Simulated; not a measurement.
# LiBe6Si (built on the sites of a database entry of LiCa6Ge): heat capacity C_V against temperature, fitted and tested on a withheld row

System: LiBe6Si (built on the sites of a database entry of LiCa6Ge), 1 Li, 6 Be and 1 Si in the cell, space group Fm-3m. Cell as run: a = 4.669, b = 4.669, c = 4.669 Å, angles 60.0, 60.0, 60.0°, 8 atoms. From the study “LiBe6Si (built on the sites of a database entry of LiCa6Ge): phonons and vibrational spectra”.

Method: DFT LDA, scalar-relativistic, plane waves, PAW. Settings shared by all rows: cutoff 420 eV, 12×12×12 k-mesh, 4×4×4 q-mesh, Methfessel-Paxton occupations, smearing width 0.2 eV. The phonon runs are without spin polarisation, although the cell has an odd electron count. The starting cell was built on a prototype and not taken from a measurement, so the phase need not exist. These are harmonic frequencies at zero temperature: anharmonic shifts, linewidths and thermal expansion are left out.

Harmonic thermodynamic functions per atom, from the density of states. Interpolated from a 4×4×4 q mesh.

Computed values, one withheld:

| temperature (K) | heat capacity C_V (J/mol-atom/K) |
| --- | --- |
| 0 | 0.00 |
| 50 | 0.99 |
| 100 | 5.25 |
| 200 | 14.31 |
| 300 | 19.00 |
| 400 | 21.28 |
| 500 | 22.49 |
| 600 | 23.19 |
| 700 | 23.64 |
| 800 | ? |
| 900 | 24.14 |
| 1000 | 24.29 |

Q: Choose a law, fit it, and give the withheld heat capacity C_V (temperature = 800 K).

**Law.** At high temperature the harmonic heat capacity approaches 3R as C_V = 3R (1 − Θ²/20T² + b/T⁴), a parabola in 1/T², with Θ the second-moment Debye temperature. Only rows above 0.85 × 3R are used. In symbols, C_V = c0 + c1 w + c2 w², w = 10⁴/T², with heat capacity C_V in J/mol-atom/K.

**Fit.** Least squares on 6 rows gives c0 = 24.9393, c1 = -66.2449 and c2 = 123.279.

```
temperature (K)         w  computed     fit  computed − fit
            400    0.0625     21.28  21.281          -0.001
            500      0.04     22.49  22.487           0.003
            600  0.027778     23.19  23.194          -0.004
            700  0.020408     23.64  23.639           0.001
            900  0.012346     24.14  24.140           0.000
           1000      0.01     24.29  24.289           0.001
```

The intercept, 24.94, stands against 3R = 24.94 J/(mol K). From the linear term, Θ = √(−20 × 10⁴ c1 / c0) = 729 K.

**Prediction.** At temperature = 800 K, w = 0.015625, so the law predicts 23.934 J/mol-atom/K. The computed value is 23.93 J/mol-atom/K, within one unit of its last digit of the prediction. The row lies between fitted rows, so this is an interpolation. The miss is of the size of the rounding of the printed values.

Cost of the run (DFPT phonons, LDA, LiBe6Si, 8 atoms, k-mesh 12×12×12, cutoff 420 eV, q-mesh 4×4×4): 26 min of wall time on 4 threads of Arm Neoverse V1, shared host.

[Logs are printed without paths, hosts, clocks, repeated set-up lines and the standing remarks that a program may print on its own settings, such as how far it seeks lower states.]

[Hosts, paths, dates, database ids (printed as entryN), source tags and the programs' standing remarks are cut or masked in the printed files.]
